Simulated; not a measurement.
# Simulated STM of Ni(111)-(2x1)-S, fcc site, part 3 of 4

What would an STM show on Ni(111)-(2x1)-S, fcc site at several biases?

Plane-wave DFT, PBE, built-in PAW (the session's first sound run).

So far, work function, upper face (eV): step 2 (relaxing the slab) 4.92; step 3 (band densities for the images) 4.92.

**4. Another functional: hamiltonian.xc = "rpbe"**

This step: plane-wave DFT, RPBE, built-in PAW; Tersoff-Hamann images, but for the change named below.

The geometry is kept and the functional is RPBE; other changes against the main runs: but for the change named below files.

Contents of input.yaml:

```yaml
crystal:
  lattice:
    - [4.9780317395, 0.0, 0.0]
    - [1.2445079349, 2.1555509736, 0.0]
    - [0.0, 0.0, 24.9376874782]
  atoms:
    - { symbol: Ni, position: [0.0, 0.0, 0.3408495678], spin: 0.7 }
    - { symbol: Ni, position: [0.5, 0.0, 0.3408495678], spin: 0.7 }
    - { symbol: Ni, position: [0.16666667, 0.33333333, 0.4223436097], spin: 0.7 }
    - { symbol: Ni, position: [0.66666667, 0.33333333, 0.4223436097], spin: 0.7 }
    - { symbol: Ni, position: [0.3322869174, 0.6679926532, 0.5031851767], spin: 0.7 }
    - { symbol: Ni, position: [0.8331051345, 0.6673556216, 0.5041915312], spin: 0.7 }
    - { symbol: Ni, position: [-0.00968565, 0.0099595301, 0.5874587859], spin: 0.7 }
    - { symbol: Ni, position: [0.5047508369, -0.0045434209, 0.5846415937], spin: 0.7 }
    - { symbol: S, position: [0.190613658, 0.309686552, 0.6518931768] }
magnetization:
  spin_polarized: true
kpoints:
  mp_grid: { grid: [18, 30, 1] }
hamiltonian:
  xc: rpbe
scf:
  occupations: { method: fermi_dirac, width: 0.05 }
  convergence: { dr2_threshold: 1.0e-09 }
  n_extra_bands: 20
efield:
  axis: 3
  dipole_correction: true
  ramp_position: 0.97
  ramp_width: 0.06
output:
  band_densities: [{ e_range: [-0.4, 0] }, { e_range: [0, 0.4] }]
  write_potential: true
  write_density: true
  volumetric_format: npy
```

Command:

```sh
$ dft run input.yaml --threads 4 --pin off --max-ram 12288MiB --backend cpu --events-out ev --progress --plain --runs-dir out
```

Numbers of over 12 decimals in the logs are rounded to 6 here.

What it wrote:

```text
[...]
Crystal: 9 atoms, lattice volume = 267.591 Å³
Basis set: ecut = 420 eV, 5173 PW (Γ)
Bands: 95, of which v1, the nominal top of the filled ones, is band 75 counted from 1 (74 counted from 0)
Symmetry: 1 space group operations
k-points: 272 of 540 (time reversal used)
[...]
Starting moments: Σ|m| = 5.6 μB on 8 of 9 sites
[...]
SCF iter   1: F=—  HF=-47653.983928 eV  |F-HF|=—  |Δ(HF+E_count)|=         —  Δρ=2.78e-2 (↑1.99e-2 ↓2.78e-2)  dr2=1.19e1  dr2_m=7.55e-1  M=5.842 μB ∫|m|=6.194 μB  β_m=1.00  ethr=3.10e-3  p=-0.000 e·Å  D=-7.58e-7 V/Å  ΔV_dip=0.00 eV  dr2_dipole=1.68e0  V_vac-E_F(+/−)=6.94/6.94 eV  ⟨swp⟩=9.8  Hψ=266683  notcnv=0  defer=2725
[...]
SCF iter  19: F=-47662.228078 eV  HF=-47662.228078 eV  |F-HF|=4.87e-10  |Δ(HF+E_count)|=  1.89e-10  Δρ=2.58e-7 (↑7.17e-8 ↓2.58e-7)  dr2=4.14e-10  dr2_m=3.68e-11  M=4.818 μB ∫|m|=5.591 μB  ethr=1.00e-12  p=0.002 e·Å  D=1.10e-3 V/Å  ΔV_dip=-0.03 eV  dr2_dipole=3.79e-11  V_vac-E_F(+/−)=4.85/4.87 eV  ⟨swp⟩=11.9  Hψ=210072  notcnv=0
SCF 1 converged in 19 iterations: F = -47662.228078 eV  dr2 = 4.14e-10
[...]
SCF converged after 19 iterations
Magnetization: 4.8182 μB (77.4091 up, 72.5909 down)
Absolute magnetization: 5.5968 μB (∫|ρ↑−ρ↓|, with the PAW one-centre terms)
[...]
Per-site moments (μB) at R_I (Å): [(0.717698, 1.026719), (0.745709, 1.026719), (0.731042, 1.020563), (0.725023, 1.022327), (0.705552, 1.020563), (0.584872, 1.012839), (0.366477, 0.910891), (0.488336, 0.889196), (0.043321, 0.889196)]
Free energy (F): -47662.228078 eV
[...]
Internal energy: -47662.111343 eV  (E = F + TS)
E sigma→0 (E₀):  -47662.169710 eV
Entropy (-TS):   -0.116735 eV (-12.971 meV/atom)
Fermi energy:    3.551249 eV
Dipole field:    D = 0.001096 V/Å  (p = 0.001621 e·Å, saw-weighted, corrected)
Work function:   Φ+ = 4.8460 eV   Φ− = 4.8733 eV
[...]
--- Band table (eV; the first three rows and the last of 544) ---
  k-point 0 ↑: bands = [... 71 lower, 2.8367, 2.8522, 2.9043, 2.9258, 3.0110, 3.0852, 3.0945, 3.3327, ... 16 higher]
  k-point 1 ↑: bands = [... 71 lower, 2.7859, 2.8289, 2.8593, 2.9280, 3.0164, 3.0479, 3.0951, 3.5083, ... 16 higher]
  k-point 2 ↑: bands = [... 71 lower, 2.7714, 2.8396, 2.8568, 2.8943, 2.9658, 2.9798, 3.1271, 3.8323, ... 16 higher]
  k-point 271 ↓: bands = [... 71 lower, 3.6890, 3.8079, 3.8574, 4.1989, 4.4467, 5.0995, 5.2488, 5.5904, ... 16 higher]
--- Band densities, each state counted as filled ---
  window                                       electrons  max residual (eV)  cut levels
  e_range: [-0.4, 0]                 1.157407 + 3.840741             4.8e-6           0
  e_range: [0, 0.4]                  0.764815 + 4.440741             1.1e-5           0
```

It took 19 min on 4 threads of Arm Neoverse V1, shared host; peak memory 11 GiB.

This step gave:

```
energy at zero smearing        : -47662.1697 eV
total moment                   : 4.818 μB
work function, upper face      : 4.846 eV
work function, lower face      : 4.873 eV
dipole along the normal        : 0.001621 e·Å
decay constant at -0.4 V       : 1.297 Å⁻¹
decay constant at +0.4 V       : 1.249 Å⁻¹
step between the vacuum levels : -0.02734 eV
```

Tip height over the top atom over a1 and a2. Constant current at the density 1.827e-05 e/Å^3, sample bias -0.4 V.

Values in Å, 12 rows by 16 columns, each cell a mean:
```
3.05 3.08 3.11 3.11 3.10 3.08 3.04 2.99 2.93 2.86 2.81 2.79 2.82 2.88 2.94 3.00
3.06 3.09 3.10 3.11 3.10 3.07 3.04 2.99 2.92 2.86 2.81 2.80 2.83 2.89 2.96 3.01
3.07 3.10 3.11 3.11 3.09 3.07 3.03 2.98 2.91 2.85 2.80 2.80 2.84 2.91 2.98 3.03
3.09 3.11 3.12 3.11 3.10 3.07 3.02 2.97 2.90 2.83 2.79 2.79 2.84 2.91 2.99 3.04
3.10 3.12 3.13 3.12 3.10 3.07 3.02 2.96 2.89 2.82 2.77 2.77 2.82 2.91 2.99 3.05
3.10 3.13 3.13 3.13 3.11 3.07 3.03 2.96 2.88 2.81 2.75 2.75 2.81 2.89 2.98 3.05
3.10 3.13 3.14 3.13 3.11 3.08 3.03 2.97 2.88 2.80 2.74 2.73 2.78 2.87 2.97 3.04
3.09 3.13 3.14 3.14 3.12 3.09 3.04 2.98 2.89 2.81 2.74 2.72 2.77 2.85 2.95 3.03
3.08 3.12 3.14 3.14 3.12 3.09 3.05 2.99 2.90 2.82 2.75 2.72 2.76 2.84 2.93 3.01
3.07 3.11 3.13 3.13 3.12 3.09 3.05 2.99 2.91 2.83 2.76 2.73 2.76 2.83 2.92 3.00
3.05 3.10 3.12 3.13 3.12 3.09 3.05 3.00 2.92 2.85 2.78 2.75 2.78 2.84 2.91 2.99
3.05 3.09 3.11 3.12 3.11 3.09 3.05 3.00 2.93 2.86 2.80 2.77 2.80 2.85 2.92 2.99
```
Columns: a1 from 0 to 0.944; rows upwards: a2 from 0 to 0.944.

Tip height over the top atom over a1 and a2. Constant current at the density 2.094e-05 e/Å^3, sample bias -0.4 V, tip polarisation 0.4 along the up spin.

Ten even steps from '_' (2.71 Å) to '@' (3.14 Å):
```
##%%@@@@@@%%%%##**++--::..::--==++**
##%%%%@@@@%%%%##**++--::..::--==**##
%%%%@@@@@@%%%%##**++--::::::--++**##
%%%%@@@@%%%%####**==--::..::--++**##
%%@@@@@@@@%%##**++==--::..::--++**##
%%@@@@@@@@%%##**++==--....::--++**%%
@@@@@@@@@@%%##**++==::....::--++**%%
@@@@@@@@@@%%##**++==::..__..--++**%%
@@@@@@@@@@%%%%**++==::..__..--++**%%
@@@@@@@@@@%%%%##++==::______::==**%%
@@@@@@@@@@@@%%##++==::______::==**##
%%@@@@@@@@@@%%##**==::______..==**##
%%@@@@@@@@@@%%##**==::..____..--++##
%%@@@@@@@@@@%%##**==--..____..--++##
%%@@@@@@@@@@%%##**++--..____..--++**
##%%@@@@@@@@%%##**++--..____..--++**
##%%@@@@@@@@%%##**++--::....::--++**
##%%@@@@@@%%%%##**++--::....::==++**
```
Columns: a1 from 0 to 0.944; rows upwards: a2 from 0 to 0.944.

Tip height over the top atom over a1 and a2. Constant current at the density 2.557e-05 e/Å^3, sample bias +0.4 V.

Ten even steps from '0' (2.66 Å) to '9' (3.18 Å):
```
778888876532112356
778888876532123456
788888776432123456
788888765432123467
888888765432123567
889888765421123567
899988765421113567
899998765321013467
899998765321012467
899998865320002467
899999875420002357
899999875420001357
899999876421001356
789999876421001246
789999876431001246
789999876531001245
788999876532112345
678898876532112345
```
Columns: a1 from 0 to 0.944; rows upwards: a2 from 0 to 0.944.

Tip height over the top atom over a1 and a2. Constant current at the density 2.489e-05 e/Å^3, sample bias +0.4 V, tip polarisation 0.4 along the up spin.

Ten even steps from '0' (2.60 Å) to '9' (3.20 Å):
```
678888876532122456
778888776532223456
778888776432223456
788888765432223567
888888765432123567
889888765432123567
899988765421123567
899998765321113567
899998765321012467
899998765320002467
899999875420002457
899999875420001357
899999876421001356
789999876431001246
789999876431001246
788999876532101245
678999876532112345
678898876532112345
```
Columns: a1 from 0 to 0.944; rows upwards: a2 from 0 to 0.944.

Site moment by atom:

```csv
atom,site moment (μB)
Ni1,0.718
Ni2,0.746
Ni3,0.731
Ni4,0.725
Ni5,0.706
Ni6,0.585
Ni7,0.366
Ni8,0.488
S9,0.043
```

The work function comes to 4.85 eV, -0.08 eV from the first level.

**5. Another functional: hamiltonian.xc = "lda"**

This step: plane-wave DFT, LDA, built-in PAW; Tersoff-Hamann images, but for the change named below.

The geometry is kept and the functional is LDA; other changes against the main runs: but for the change named below files.

input.yaml, as its differences from that of step 4:

```diff
@@ -20,3 +20,3 @@
 hamiltonian:
-  xc: rpbe
+  xc: lda
 scf:
```

What it wrote:

```text
[...]
Crystal: 9 atoms, lattice volume = 267.591 Å³
Basis set: ecut = 420 eV, 5173 PW (Γ)
Bands: 95, of which v1, the nominal top of the filled ones, is band 75 counted from 1 (74 counted from 0)
Symmetry: 1 space group operations
k-points: 272 of 540 (time reversal used)
[...]
Starting moments: Σ|m| = 5.6 μB on 8 of 9 sites
[...]
SCF iter   1: F=—  HF=-47047.058588 eV  |F-HF|=—  |Δ(HF+E_count)|=         —  Δρ=3.32e-2 (↑2.42e-2 ↓3.32e-2)  dr2=1.52e1  dr2_m=6.80e-1  M=5.497 μB ∫|m|=5.793 μB  β_m=1.00  ethr=3.10e-3  p=-0.000 e·Å  D=-7.58e-7 V/Å  ΔV_dip=0.00 eV  dr2_dipole=2.38e0  V_vac-E_F(+/−)=7.29/7.29 eV  ⟨swp⟩=10.0  Hψ=271562  notcnv=0  defer=2759
[...]
SCF iter  21: F=-47054.535753 eV  HF=-47054.535753 eV  |F-HF|=3.13e-10  |Δ(HF+E_count)|=  4.37e-11  Δρ=4.45e-8 (↑1.59e-8 ↓4.45e-8)  dr2=2.71e-11  dr2_m=7.16e-13  M=4.325 μB ∫|m|=4.811 μB  ethr=1.00e-12  p=0.019 e·Å  D=1.29e-2 V/Å  ΔV_dip=-0.32 eV  dr2_dipole=7.92e-12  V_vac-E_F(+/−)=5.12/5.45 eV  ⟨swp⟩=1.2  Hψ=107684  notcnv=0
SCF 1 converged in 21 iterations: F = -47054.535753 eV  dr2 = 2.71e-11
[...]
SCF converged after 21 iterations
an eigenvalue changed by more than its tolerance at an iteration that met the thresholds in force, so the SCF went on 1 time: the last check found none over its tolerance
Magnetization: 4.3252 μB (77.1626 up, 72.8374 down)
Absolute magnetization: 4.8151 μB (∫|ρ↑−ρ↓|, with the PAW one-centre terms)
[...]
Per-site moments (μB) at R_I (Å): [(0.672072, 1.026719), (0.700810, 1.026719), (0.693095, 1.020563), (0.681188, 1.022327), (0.634818, 1.020563), (0.499907, 1.012839), (0.257114, 0.910891), (0.350549, 0.889196), (0.023787, 0.889196)]
Free energy (F): -47054.535753 eV
[...]
Internal energy: -47054.403876 eV  (E = F + TS)
E sigma→0 (E₀):  -47054.469815 eV
Entropy (-TS):   -0.131877 eV (-14.653 meV/atom)
Fermi energy:    3.070301 eV
Dipole field:    D = 0.012902 V/Å  (p = 0.019080 e·Å, saw-weighted, corrected)
Work function:   Φ+ = 5.1240 eV   Φ− = 5.4457 eV
[...]
--- Band table (eV; the first three rows and the last of 544) ---
  k-point 0 ↑: bands = [... 71 lower, 2.4537, 2.4771, 2.5379, 2.5458, 2.6595, 2.7147, 2.7612, 2.9171, ... 16 higher]
  k-point 1 ↑: bands = [... 71 lower, 2.4031, 2.4581, 2.4876, 2.5556, 2.6558, 2.6986, 2.7432, 3.0970, ... 16 higher]
  k-point 2 ↑: bands = [... 71 lower, 2.4061, 2.4610, 2.4787, 2.5178, 2.5970, 2.6325, 2.7730, 3.4212, ... 16 higher]
  k-point 271 ↓: bands = [... 71 lower, 3.1681, 3.2987, 3.3334, 3.6432, 3.8997, 4.6431, 4.7956, 5.1379, ... 16 higher]
--- Band densities, each state counted as filled ---
  window                                       electrons  max residual (eV)  cut levels
  e_range: [-0.4, 0]                 1.279630 + 4.183333             3.0e-6           0
  e_range: [0, 0.4]                  0.957407 + 4.394444             1.2e-5           0
```

It took 21 min on 4 threads; peak memory 12 GiB.

This step gave:

- energy at zero smearing: -47054.4698 eV
- total moment: 4.325 μB
- work function, upper face: 5.124 eV
- work function, lower face: 5.446 eV
- dipole along the normal: 0.01908 e·Å
- decay constant at -0.4 V: 1.322 Å⁻¹
- decay constant at +0.4 V: 1.299 Å⁻¹
- step between the vacuum levels: -0.3218 eV

Tip height over the top atom over a1 and a2. Constant current at the density 1.667e-05 e/Å^3, sample bias -0.4 V.

Ten even steps from '_' (2.77 Å) to '@' (3.12 Å):
```
##%%@@@@@@@@%%##**++--::....::--++**
##%%@@@@@@%%%%##**++--::....::==++**
%%%%@@@@@@%%%%##**==--::....--==++##
%%%%@@@@@@%%%%##**==--::....--==**##
%%@@@@@@@@%%%%##**==--......--==**##
%%@@@@@@@@%%%%##++==--......--==**##
%%@@@@@@@@%%%%##++==::..__..--==**##
%%@@@@@@@@%%%%##++==::..__..::==**##
%%@@@@@@@@@@%%##++==::..____::==**##
%%@@@@@@@@@@%%##++==::______::==**##
%%@@@@@@@@@@%%##**==::______..--++##
%%@@@@@@@@@@%%##**==::______..--++##
%%@@@@@@@@@@%%##**==::..____..--++##
%%@@@@@@@@@@%%##**==::..____..--++**
%%@@@@@@@@@@%%##**==--..____..--==**
##%%@@@@@@@@%%##**++--..____..--==**
##%%@@@@@@@@%%##**++--..____..--==**
##%%@@@@@@@@%%##**++--::....::--++**
```
Columns: a1 from 0 to 0.944; rows upwards: a2 from 0 to 0.944.

Tip height over the top atom over a1 and a2. Constant current at the density 1.873e-05 e/Å^3, sample bias -0.4 V, tip polarisation 0.4 along the up spin.

Ten even steps from '_' (2.77 Å) to '@' (3.12 Å):
```
##%%@@@@@@%%%%##**++--::....::==++**
##%%%%@@@@%%%%##**++--::....::==++##
%%%%@@@@@@%%%%##**++--::..::--==**##
%%%%@@@@@@%%%%##**==--::..::--==**##
%%@@@@@@@@%%####++==--::..::--++**##
%%@@@@@@@@%%####++==--......--++**##
%%@@@@@@@@%%####++==::......--++**%%
@@@@@@@@@@%%%%##++==::..__..--==**%%
@@@@@@@@@@%%%%##++==::..__..::==**%%
@@@@@@@@@@@@%%##++==::______::==**##
%%@@@@@@@@@@%%##++==::______::==**##
%%@@@@@@@@@@%%##**==::______..--++##
%%@@@@@@@@@@%%##**==::..____..--++##
%%@@@@@@@@@@%%##**==::..____..--++##
%%@@@@@@@@@@%%##**++--..____..--++**
##%%@@@@@@@@%%##**++--..____..--++**
##%%@@@@@@@@%%##**++--::....::--++**
##%%@@@@@@@@%%##**++--::....::--++**
```
Columns: a1 from 0 to 0.944; rows upwards: a2 from 0 to 0.944.

Tip height over the top atom over a1 and a2. Constant current at the density 2.627e-05 e/Å^3, sample bias +0.4 V.

Ten even steps from '0' (2.66 Å) to '9' (3.17 Å):
```
788898876532112456
788888876432123456
788888776432123467
888888765432123567
889988765432123567
899988765421123567
899998765321113567
899998765321013567
899998765320012467
899998865320002467
899999875320002467
899999875420001357
899999876420001357
899999876421001356
789999876431001346
789999876431001346
789999876532112346
788998876532112356
```
Columns: a1 from 0 to 0.944; rows upwards: a2 from 0 to 0.944.

Tip height over the top atom over a1 and a2. Constant current at the density 2.544e-05 e/Å^3, sample bias +0.4 V, tip polarisation 0.4 along the up spin.

Ten even steps from '0' (2.62 Å) to '9' (3.19 Å):
```
788888876532123456
788888876532223456
788888776432223467
888888765432223567
888888765432123567
899988765421123567
899988765421123567
899998765321113568
899998765321013467
899998865320012467
899999875420002467
899999875420001357
899999876421001357
899999876421001356
789999876431001346
789999876531111346
788999876532112346
788998876532112356
```
Columns: a1 from 0 to 0.944; rows upwards: a2 from 0 to 0.944.

Site moment by atom:

```csv
atom,site moment (μB)
Ni1,0.672
Ni2,0.701
Ni3,0.693
Ni4,0.681
Ni5,0.635
Ni6,0.500
Ni7,0.257
Ni8,0.351
S9,0.024
```

The work function comes to 5.12 eV, +0.20 eV from the first level.

(Continued in part 4 of 4.)

[Logs are printed without paths, hosts, clocks, repeated set-up lines and the standing remarks that a program may print on its own settings, such as how far it seeks lower states.]

[Hosts, paths, dates, database ids (printed as entryN), source tags and the programs' standing remarks are cut or masked in the printed files.]
